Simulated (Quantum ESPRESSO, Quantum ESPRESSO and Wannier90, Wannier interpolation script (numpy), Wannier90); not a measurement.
# Spin Hall response of 1T TaSe2 monolayer

Wanted: a Wannier model of 1T TaSe2 monolayer with spin–orbit coupling and its spin Hall conductivity.

Calculated with Quantum ESPRESSO and Wannier90; PBE, plane waves, spinors with spin–orbit coupling; Wannier interpolation.

## 1. The starting structure

The cell holds 3 atoms: 1 Ta and 2 Se. Cell: a = 3.979 Å, b = 3.979 Å, c = 16.350 Å, α = 90.0°, β = 90.0°, γ = 120.0°. own sheet built from covalent radii, 13 A of vacuum; start for a relaxation. Vacuum lies along c.

As a file:

```cif
data_structure
_symmetry_space_group_name_H-M 'P 1'
_symmetry_Int_Tables_number 1
_cell_length_a 3.9788
_cell_length_b 3.9788
_cell_length_c 16.3500
_cell_angle_alpha 90.000
_cell_angle_beta 90.000
_cell_angle_gamma 120.000
_cell_volume 224.16
loop_
_atom_site_label
_atom_site_type_symbol
_atom_site_fract_x
_atom_site_fract_y
_atom_site_fract_z
_atom_site_occupancy
Ta1 Ta 0.00000 0.00000 0.50000 1
Se2 Se 0.33333 0.66667 0.60234 1
Se3 Se 0.66667 0.33333 0.39766 1
```

 

## 2. Coarse relaxation

The built sheet is only a guess, so atoms and in-plane cell are relaxed first, cheaply: no spin–orbit coupling and a coarse mesh. The height of the cell is held.

The input, relax.in:

```
&control
  calculation = 'vc-relax', prefix = 'w', outdir = './tmp', pseudo_dir = './pseudo', forc_conv_thr = 2e-03, etot_conv_thr = 1e-5, nstep = 45
/
&system
  ibrav = 0, nat = 3, ntyp = 2
  ecutwfc = 77
  occupations = 'smearing', smearing = 'fd', degauss = 0.003675
/
&electrons
  conv_thr = 1e-09, mixing_beta = 0.4, electron_maxstep = 100
/
&ions
/
&cell
  cell_dofree = '2Dxy', press_conv_thr = 2.0
/
CELL_PARAMETERS angstrom
 3.9788000000 0.0000000000 0.0000000000
 -1.9894000000 3.4457420000 0.0000000000
 0.0000000000 0.0000000000 16.3500000000
ATOMIC_SPECIES
 Ta 1.0 Ta.upf
 Se 1.0 Se.upf
ATOMIC_POSITIONS crystal
 Ta 0.0000000000 0.0000000000 0.5000000000
 Se 0.3333333300 0.6666666700 0.6023439900
 Se 0.6666666700 0.3333333300 0.3976560100
K_POINTS automatic
 5 5 1 0 0 0
```

Launch:

```sh
OMP_NUM_THREADS=1 mpirun -n 4 pw.x -nk 4 -in relax.in > relax.out
```

Log:

```text
[excerpt: banner, timings and solver notes left out]
Program PWSCF v.7.5 starts
     bravais-lattice index     =            0
     lattice parameter (alat)  =       7.5188  a.u.
     unit-cell volume          =    1512.6875 (a.u.)^3
     number of atoms/cell      =            3
     number of atomic types    =            2
     number of electrons       =        45.00
     number of Kohn-Sham states=           28
[...]
Called by electrons:
     Called by c_bands:
     Called by *egterg:
     Called by h_psi:
                                        0.00s GPU  (    1027 calls)
     General routines
     Parallel routines
=------------------------------------------------------------------------------=
   JOB DONE.
=------------------------------------------------------------------------------=
=------------------------------------------------------------------------------=
   JOB DONE.
=------------------------------------------------------------------------------=
[key lines of the parts left out:]
!    total energy              =    -615.32594829 Ry
the Fermi energy is     1.7141 ev
convergence has been achieved in  13 iterations
```

Wall time 3.4 min (4 MPI ranks of Arm Neoverse V2, shared host); 13 min of CPU time.

Over 11 geometries the lattice constant goes from 3.979 to 3.524 Å and the thickness between the outer atoms from 3.35 to 3.28 Å; the total force ends at 0.022 eV/Å.

## 3. Relaxation

A finer mesh and a tighter force limit carry the relaxation on; a new start also renews the basis for the changed cell.

The input, relax.in:

```
&control
  calculation = 'vc-relax', prefix = 'w', outdir = './tmp', pseudo_dir = './pseudo', forc_conv_thr = 4e-04, etot_conv_thr = 1e-5, nstep = 45
/
&system
  ibrav = 0, nat = 3, ntyp = 2
  ecutwfc = 77
  occupations = 'smearing', smearing = 'fd', degauss = 0.003675
/
&electrons
  conv_thr = 1e-09, mixing_beta = 0.4, electron_maxstep = 100
/
&ions
/
&cell
  cell_dofree = '2Dxy', press_conv_thr = 0.5
/
CELL_PARAMETERS angstrom
 3.5243791707 0.0000000000 0.0000000000
 -1.7621895853 3.0522018944 0.0000000000
 0.0000000000 0.0000000000 16.3500000000
ATOMIC_SPECIES
 Ta 1.0 Ta.upf
 Se 1.0 Se.upf
ATOMIC_POSITIONS crystal
 Ta 0.0000000000 -0.0000000000 0.5000000000
 Se 0.3333333333 0.6666666667 0.6001574203
 Se 0.6666666667 0.3333333333 0.3998425797
K_POINTS automatic
 7 7 1 0 0 0
```

Log:

```text
[excerpt: banner, timings and solver notes left out]
[banner, memory and clock lines left out]
     bravais-lattice index     =            0
     lattice parameter (alat)  =       6.6601  a.u.
     unit-cell volume          =    1186.8894 (a.u.)^3
     number of atoms/cell      =            3
     number of atomic types    =            2
     number of electrons       =        45.00
     number of Kohn-Sham states=           28
[...]
total   stress  (Ry/bohr**3)                   (kbar)     P=       -1.28
  -0.00000487   0.00000000  -0.00000000           -0.72        0.00       -0.00
   0.00000000  -0.00000487  -0.00000000            0.00       -0.72       -0.00
  -0.00000000  -0.00000000  -0.00001645           -0.00       -0.00       -2.42
     XML data file, charge density, pseudopotentials, collected wavefunctions
                                        0.00s GPU  (     661 calls)
                                        0.00s GPU  (     661 calls)
[key lines of the parts left out:]
!    total energy              =    -615.32200297 Ry
the Fermi energy is     1.7630 ev
convergence has been achieved in  13 iterations
```

Run time: 94 s. Hardware: 4 MPI ranks; 6.2 min of CPU time.

Over 8 geometries the lattice constant goes from 3.524 to 3.498 Å and the thickness between the outer atoms from 3.28 to 3.31 Å; the total force ends at 0.0023 eV/Å.

## 4. The state with spin–orbit coupling

Without spin–orbit coupling the spin Hall conductivity of a non-magnetic crystal vanishes, so the run uses two-component states. It also sets the energy scale for the windows of the Wannier step.

The input, scf.in:

```
&control
  calculation = 'scf', prefix = 'w', outdir = './tmp', pseudo_dir = './pseudo'
/
&system
  ibrav = 0, nat = 3, ntyp = 2
  ecutwfc = 73
  occupations = 'smearing', smearing = 'fd', degauss = 0.003675
  nbnd = 59
  noncolin = .true., lspinorb = .true.
/
&electrons
  conv_thr = 1e-09, mixing_beta = 0.4, mixing_mode = 'plain', electron_maxstep = 100
/
CELL_PARAMETERS angstrom
 3.49756760 0.00000000 0.00000000
 -1.74878380 3.02898239 0.00000000
 0.00000000 0.00000000 16.35000000
ATOMIC_SPECIES
 Ta 1.0 Ta.upf
 Se 1.0 Se.upf
ATOMIC_POSITIONS crystal
 Ta 0.00000000 -0.00000000 0.50000000
 Se 0.33333333 0.66666667 0.60123714
 Se 0.66666667 0.33333333 0.39876286
K_POINTS automatic
 7 7 1 0 0 0
```

Launch:

```sh
OMP_NUM_THREADS=1 mpirun -n 4 pw.x -nk 4 -in scf.in > scf.out
```

Log:

```text
[excerpt: banner, timings and solver notes left out]
[banner, memory and clock lines left out]
     bravais-lattice index     =            0
     lattice parameter (alat)  =       6.6094  a.u.
     unit-cell volume          =    1168.8996 (a.u.)^3
     number of atoms/cell      =            3
     number of atomic types    =            2
     number of electrons       =        45.00
     number of Kohn-Sham states=           59
     kinetic-energy cutoff     =      73.0000  Ry
     charge density cutoff     =     292.0000  Ry
     scf convergence threshold =      1.0E-09
     mixing beta               =       0.4000
     number of iterations used =            8  plain     mixing
     Exchange-correlation= PBE
                           (   1   4   3   4   0   0   0)
     Non magnetic calculation with spin-orbit
     celldm(1)=   6.609445  celldm(2)=   0.000000  celldm(3)=   0.000000
     celldm(4)=   0.000000  celldm(5)=   0.000000  celldm(6)=   0.000000
     crystal axes: (cart. coord. in units of alat)
               a(1) = (   1.000000   0.000000   0.000000 )
               a(2) = (  -0.500000   0.866025   0.000000 )
               a(3) = (   0.000000   0.000000   4.674677 )
     reciprocal axes: (cart. coord. in units 2 pi/alat)
               b(1) = (  1.000000  0.577350 -0.000000 )
               b(2) = (  0.000000  1.154701  0.000000 )
               b(3) = (  0.000000 -0.000000  0.213919 )
     PseudoPot. # 1 for Ta read from file:
     ./pseudo/Ta.upf
     Pseudo is Norm-conserving + core correction, Zval = 13.0
     Generated using ONCVPSP code by D. R. Hamann
     PseudoPot. # 2 for Se read from file:
     ./pseudo/Se.upf
     Pseudo is Norm-conserving + core correction, Zval = 16.0
     Generated using ONCVPSP code by D. R. Hamann
     atomic species   valence    mass     pseudopotential
     Ta               13.00     1.00000     Ta( 1.00)
     Se               16.00     1.00000     Se( 1.00)
     12 Sym. Ops., with inversion, found
   Cartesian axes
     site n.     atom                  positions (alat units)
         1        Ta     tau(   1) = (   0.0000000   0.0000000   2.3373387  )
         2        Se     tau(   2) = (  -0.0000000   0.5773503   2.8105896  )
         3        Se     tau(   3) = (   0.5000000   0.2886751   1.8640877  )
     number of k points=     8  Fermi-Dirac smearing, width (Ry)=  0.0037
                       cart. coord. in units 2pi/alat
        k(    1) = (   0.0000000   0.0000000   0.0000000), wk =   0.0204082
[... cut ...]
   -46.6524 -46.6524 -45.7710 -45.7710 -45.7707 -45.7707 -45.7649 -45.7649
   -45.7645 -45.7645 -45.7557 -45.7557 -45.7554 -45.7554 -39.8137 -39.8137
   -31.1485 -31.1485 -31.0692 -31.0692 -12.1243 -12.1243 -11.5221 -11.5221
    -3.3142  -3.3142  -2.7418  -2.7418  -1.9358  -1.9358  -1.0683  -1.0683
    -0.7352  -0.7352   0.0947   0.0947   1.9140   1.9140   2.5777   2.5777
     3.5483   3.5483   4.9634   4.9634   5.2705   5.2705   6.8555   6.8555
     7.4068   7.4069   8.1148
          k = 0.1429 0.4124 0.0000 ( 12338 PWs)   bands (ev):
   -66.9380 -66.9380 -46.6625 -46.6625 -46.6623 -46.6623 -46.6527 -46.6527
   -46.6524 -46.6524 -45.7709 -45.7709 -45.7705 -45.7705 -45.7652 -45.7652
   -45.7645 -45.7645 -45.7557 -45.7557 -45.7554 -45.7554 -39.8260 -39.8260
   -31.2059 -31.2059 -31.0711 -31.0711 -11.5223 -11.5223 -11.2908 -11.2908
    -3.6712  -3.6712  -2.9955  -2.9955  -2.1801  -2.1801  -1.7200  -1.7200
    -1.1335  -1.1335  -0.5915  -0.5915   1.8406   1.8406   3.0228   3.0228
     4.1775   4.1775   4.9194   4.9194   6.2525   6.2525   7.3855   7.3855
     7.8569   7.8569   8.3279
          k = 0.1429 0.5774 0.0000 ( 12335 PWs)   bands (ev):
   -66.9368 -66.9368 -46.6624 -46.6624 -46.6622 -46.6622 -46.6525 -46.6525
   -46.6522 -46.6522 -45.7707 -45.7707 -45.7703 -45.7703 -45.7652 -45.7652
   -45.7644 -45.7644 -45.7555 -45.7555 -45.7553 -45.7553 -39.8315 -39.8315
   -31.2311 -31.2311 -31.0720 -31.0720 -11.3562 -11.3562 -11.0216 -11.0216
    -4.3197  -4.3197  -2.9778  -2.9778  -2.0988  -2.0988  -1.7462  -1.7462
    -1.2969  -1.2969  -0.8590  -0.8590   1.6968   1.6968   3.6968   3.6968
     4.1518   4.1518   5.3054   5.3054   6.0903   6.0903   7.1898   7.1898
     7.4561   7.4561   9.3058
          k = 0.2857 0.4949 0.0000 ( 12365 PWs)   bands (ev):
   -66.9366 -66.9366 -46.6625 -46.6625 -46.6623 -46.6623 -46.6526 -46.6526
   -46.6524 -46.6524 -45.7707 -45.7707 -45.7703 -45.7703 -45.7653 -45.7653
   -45.7646 -45.7646 -45.7556 -45.7556 -45.7554 -45.7554 -39.8328 -39.8328
   -31.2289 -31.2289 -31.0812 -31.0812 -11.1881 -11.1881 -11.1007 -11.1007
    -3.6977  -3.6977  -3.0923  -3.0923  -2.5563  -2.5563  -1.8454  -1.8454
    -1.6335  -1.6335  -1.2363  -1.2363   2.7009   2.7009   2.9316   2.9316
     3.9104   3.9104   5.0731   5.0731   6.3246   6.3246   7.4278   7.4278
     8.5558   8.5558   8.8407
     the Fermi energy is     1.7705 ev
!    total energy              =    -615.49064578 Ry
     estimated scf accuracy    <          1.5E-10 Ry
     smearing contrib. (-TS)   =      -0.00219202 Ry
     internal energy E=F+TS    =    -615.48845376 Ry
     The total energy is F=E-TS. E is the sum of the following terms:
     one-electron contribution =   -1915.83009475 Ry
     hartree contribution      =     953.31589839 Ry
     xc contribution           =    -126.47945660 Ry
     ewald contribution        =     473.50519920 Ry
     convergence has been achieved in  10 iterations
     XML data file, charge density, pseudopotentials, collected wavefunctions
                                        0.00s GPU  (     122 calls)
                                        0.00s GPU  (     122 calls)
```

Elapsed: 56 s, on 4 MPI ranks.

This step gave:

```yaml
fermi_energy: 1.770 eV
```

The run, held to time reversal, converged; its Fermi energy lies at 1.77 eV on this program's zero.

## 5. Reference path

A path that lies mostly off the mesh serves as the test of the interpolation.

The input, bands.in:

```
&control
  calculation = 'bands', prefix = 'w', outdir = './tmp', pseudo_dir = './pseudo', verbosity = 'low'
/
&system
  ibrav = 0, nat = 3, ntyp = 2
  ecutwfc = 73
  occupations = 'smearing', smearing = 'fd', degauss = 0.003675
  nbnd = 59
  noncolin = .true., lspinorb = .true.
/
&electrons
  conv_thr = 1e-09, mixing_beta = 0.4, mixing_mode = 'plain', electron_maxstep = 100, diago_full_acc = .true.
/
CELL_PARAMETERS angstrom
 3.49756760 0.00000000 0.00000000
 -1.74878380 3.02898239 0.00000000
 0.00000000 0.00000000 16.35000000
ATOMIC_SPECIES
 Ta 1.0 Ta.upf
 Se 1.0 Se.upf
ATOMIC_POSITIONS crystal
 Ta 0.00000000 -0.00000000 0.50000000
 Se 0.33333333 0.66666667 0.60123714
 Se 0.66666667 0.33333333 0.39876286
K_POINTS crystal_b
4
 0.00000000 0.00000000 0.00000000 10
 0.50000000 -0.00000000 0.00000000 10
 0.33333333 0.33333333 0.00000000 10
 0.00000000 0.00000000 0.00000000 10
```

Launch:

```sh
OMP_NUM_THREADS=1 mpirun -n 4 pw.x -nk 4 -in bands.in > bands.out
```

Log:

```text
[excerpt: banner, timings and solver notes left out]
[banner, memory and clock lines left out]
     bravais-lattice index     =            0
     lattice parameter (alat)  =       6.6094  a.u.
     unit-cell volume          =    1168.8996 (a.u.)^3
     number of atoms/cell      =            3
     number of atomic types    =            2
     number of electrons       =        45.00
     number of Kohn-Sham states=           59
     kinetic-energy cutoff     =      73.0000  Ry
     charge density cutoff     =     292.0000  Ry
     Exchange-correlation= PBE
[...]
-46.6524 -46.6524 -45.7714 -45.7714 -45.7711 -45.7711 -45.7646 -45.7646
   -45.7645 -45.7645 -45.7557 -45.7557 -45.7556 -45.7556 -39.7977 -39.7977
   -31.0698 -31.0698 -31.0690 -31.0690 -12.8235 -12.8235 -11.7247 -11.7247
    -4.2073  -4.2073  -1.3753  -1.3753  -1.3655  -1.3655  -0.7420  -0.7420
     1.4214   1.4214   1.7152   1.7152   1.7847   1.7847   1.9421   1.9421
     2.1398   2.1398   5.4647   5.4647   5.6002   5.6002   5.7170   5.7170
     6.2261   6.2261   6.7239
     XML data file, pseudopotentials, collected wavefunctions
                                        0.00s GPU  (     445 calls)
                                        0.00s GPU  (     445 calls)
```

The job ended after 2.8 min (4 MPI ranks).

## 6. States on the Wannier mesh

This interface needs every point of a uniform mesh, without symmetry, and many empty states for the outer window.

The input, nscf.in:

```
&control
  calculation = 'nscf', prefix = 'w', outdir = './tmp', pseudo_dir = './pseudo', verbosity = 'low'
/
&system
  ibrav = 0, nat = 3, ntyp = 2
  ecutwfc = 73
  occupations = 'smearing', smearing = 'fd', degauss = 0.003675
  nbnd = 122
  noncolin = .true., lspinorb = .true.
  nosym = .true., noinv = .true.
/
&electrons
  conv_thr = 1e-09, mixing_beta = 0.4, mixing_mode = 'plain', electron_maxstep = 100, diago_full_acc = .true.
/
CELL_PARAMETERS angstrom
 3.49756760 0.00000000 0.00000000
 -1.74878380 3.02898239 0.00000000
 0.00000000 0.00000000 16.35000000
ATOMIC_SPECIES
 Ta 1.0 Ta.upf
 Se 1.0 Se.upf
ATOMIC_POSITIONS crystal
 Ta 0.00000000 -0.00000000 0.50000000
 Se 0.33333333 0.66666667 0.60123714
 Se 0.66666667 0.33333333 0.39876286
K_POINTS crystal
25
 0.0000000000 0.0000000000 0.0000000000 0.04000000
 0.0000000000 0.2000000000 0.0000000000 0.04000000
 0.0000000000 0.4000000000 0.0000000000 0.04000000
 ... (the rest of the uniform mesh)
```

Launch:

```sh
OMP_NUM_THREADS=1 mpirun -n 4 pw.x -nk 4 -in nscf.in > nscf.out
```

Log:

```text
[excerpt: banner, timings and solver notes left out]
[banner, memory and clock lines left out]
     bravais-lattice index     =            0
     lattice parameter (alat)  =       6.6094  a.u.
     unit-cell volume          =    1168.8996 (a.u.)^3
     number of atoms/cell      =            3
     number of atomic types    =            2
     number of electrons       =        45.00
     number of Kohn-Sham states=          122
     kinetic-energy cutoff     =      73.0000  Ry
     charge density cutoff     =     292.0000  Ry
[...]
15.8018  15.8018  16.1433  16.1433  16.5442  16.5442  16.7733  16.7733
    17.1641  17.1641  18.2812  18.2812  18.3807  18.3807  18.4735  18.4735
    19.2958  19.2958  19.6824  19.6824  20.0429  20.0429  20.4829  20.4829
    20.9981  20.9981  21.3477  21.3477  21.6142  21.6142  22.7159  22.7159
    22.7698  22.7698
     the Fermi energy is     1.8019 ev
     (compare with:     1.7705 eV, computed in scf)
     XML data file, pseudopotentials, collected wavefunctions
                                        0.00s GPU  (     501 calls)
                                        0.00s GPU  (     501 calls)
```

The job ended after 8.1 min (4 MPI ranks).

## 7. Overlaps, projections and spin matrices

Overlaps between neighbouring points give spreads and the position operator; the spin matrices serve the spin current.

The input, pw2wan.in:

```
&inputpp
  outdir = './tmp', prefix = 'w', seedname = 'w'
  write_mmn = .true., write_amn = .true., write_spn = .true., spn_formatted = .true.
/
```

Launch:

```sh
OMP_NUM_THREADS=1 mpirun -n 4 pw2wannier90.x -in pw2wan.in > pw2wannier90.out
```

Log:

```text
[excerpt: banner, timings and solver notes left out]
[banner, memory and clock lines left out]
     Reading nscf_save data
     ./tmp/w.save/
     IMPORTANT: XC functional enforced from input :
     Exchange-correlation= PBE
                           (   1   4   3   4   0   0   0)
     Any further DFT definition will be discarded
     Please, verify this is what you really want
     Reading collected, re-writing distributed wavefunctions
      Spin CASE ( non-collinear )
  Wannier mode is: standalone
  -----------------
  *** Reading nnkp
  -----------------
[...]
0.000000    0.000000    2.337339  2  1  1    1.000000
[... cut ...]
  *** Compute  A projections
  Number of local k points =       25
  AMN calculated
  ---------------
  *** Compute  M
  ---------------
  Number of local k points =       25
  MMN calculated
  ------------------
  *** Compute  Spin
  ------------------
  Number of local k points =       25
  SPIN calculated
  *** Orbital terms are not computed
  *** SHC terms are not computed
  ----------------
  *** Write bands
  ----------------
  *** Plot info is not printed
  *** Parity info is not printed
  ------------
  *** Stop pp
  ------------
     Internal routines:
     Internal routines:
```

The job ended after 46 s (4 MPI ranks; 3.1 min of CPU time).

(Continued in part 2 of 2.)

[Logs and program files are shortened in this print: banners, set-up blocks, solver, clock and traceback lines can be left out without a mark of their own.]

[Logs are printed without paths, hosts, clocks, repeated set-up lines and the standing remarks that a program may print on its own settings, such as how far it seeks lower states.]

[Hosts, paths, dates, database ids (printed as entryN), source tags and the programs' standing remarks are cut or masked in the printed files.]

[Where a cell is said to come from a database of computed structures, the database is the Materials Project.]

[Lattice constants of own cells that a recipe calls measured were typed without a cited source.]
